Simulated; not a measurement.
### CuSb2 (built on the sites of a database entry of Sb2Au): the cell at rest

The structure is cubic, space group Fm-3m (No. 225). The conventional cell has a = 6.499 Å, b = 6.499 Å, c = 6.499 Å, α = 90.00°, β = 90.00°, γ = 90.00°. Sb has 4 Cu at 2.81 Å nearest. Nearest to Cu lie 8 Sb at 2.81 Å. Farther neighbours are not listed.

```xyz
3
Lattice="0.0000 3.2495 3.2495 3.2495 0.0000 3.2495 3.2495 3.2495 0.0000" Properties=species:S:1:pos:R:3 pbc="T T T"
Sb    1.6248    1.6248    1.6248
Sb    4.8743    4.8743    4.8743
Cu    0.0000    0.0000    0.0000
```

* method: DFT PBEsol, scalar-relativistic, plane waves, PAW
* program: unnamed code
* settings of one run: cutoff 420 eV, 10×10×10 k-mesh, Methfessel-Paxton occupations, smearing width 0.15 eV
* cost: 3 runs, 18 s in all on 4 threads of Arm Neoverse V1, shared host (the runs of this entry)
* notes: The structure was built from a prototype and need not be the compound’s stable phase. The runs are without spin polarisation, although the cell has an odd electron count. Spin-orbit coupling is left out, which can matter for the heavy elements here. The starting cell was built on a prototype and not taken from a measurement, so the phase need not exist.
* space group after relaxation (within 0.01 Å): Fm-3m
* lattice constant a: 6.499 Å
* lattice constant b: 6.499 Å
* lattice constant c: 6.499 Å
* volume per atom: 22.9 Å³

The forces vanish by symmetry and the pressure is 0.000 GPa, within the tolerances set. The cell now holds 22.88 Å³/atom. The relaxation keeps the symmetry of its start, so it says nothing on stability against lower symmetry.

[Logs are printed without paths, hosts, clocks, repeated set-up lines and the standing remarks that a program may print on its own settings, such as how far it seeks lower states.]

[Hosts, paths, dates, database ids (printed as entryN), source tags and the programs' standing remarks are cut or masked in the printed files.]
